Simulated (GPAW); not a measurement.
# Calculated records

A GW chain in GPAW: BeSe (honeycomb monolayer). The cell holds 2 atoms: 1 Be and 1 Se. Cell: a = 3.618 Å, b = 3.618 Å, c = 11.400 Å, α = 90.0°, β = 90.0°, γ = 120.0°. Vacuum lies along c. The calculation used DFT, LDA, plane waves, PAW (and 1 further level or step) in GPAW 26.7.0, with cutoff 700 eV, GPAW PAW setups 1.2.1 data release, 9×9×1 k-mesh in one of its runs. The LDA gap is 3.84 eV, indirect (only 43 meV under the direct gap) and the G0W0 gap on the mesh is 6.13 eV. The GW settings are 12×12×1 mesh, 136 bands, screening to 60 eV, full frequency, Hilbert transform and the known limits are not at the basis limit; no spin-orbit coupling. It took 4 runs, 7.1 min in all on 8 MPI ranks of AMD EPYC 7R43, shared host (the runs of this entry). G0W0 moves the gap on the mesh from 3.84 eV to 6.13 eV (+2.29 eV), with Z of 0.79 and 0.80 at the edges. Only 3 of the mesh's irreducible points were corrected, so a valley elsewhere could overtake. Values taken over the cell's volume include its vacuum. The start is a generated structure, not a measured one. Limits: no spin-orbit coupling. Bands and cutoff are finite, so the gap is not at the basis limit. The miss can reach some tenths of an eV and take either sign; the mesh is an error of its own.

[Runs of the session that timed out or met a known fault of the program may be left out.]

[Hosts, paths, dates, database ids (printed as entryN), source tags and the programs' standing remarks are cut or masked in the printed files.]
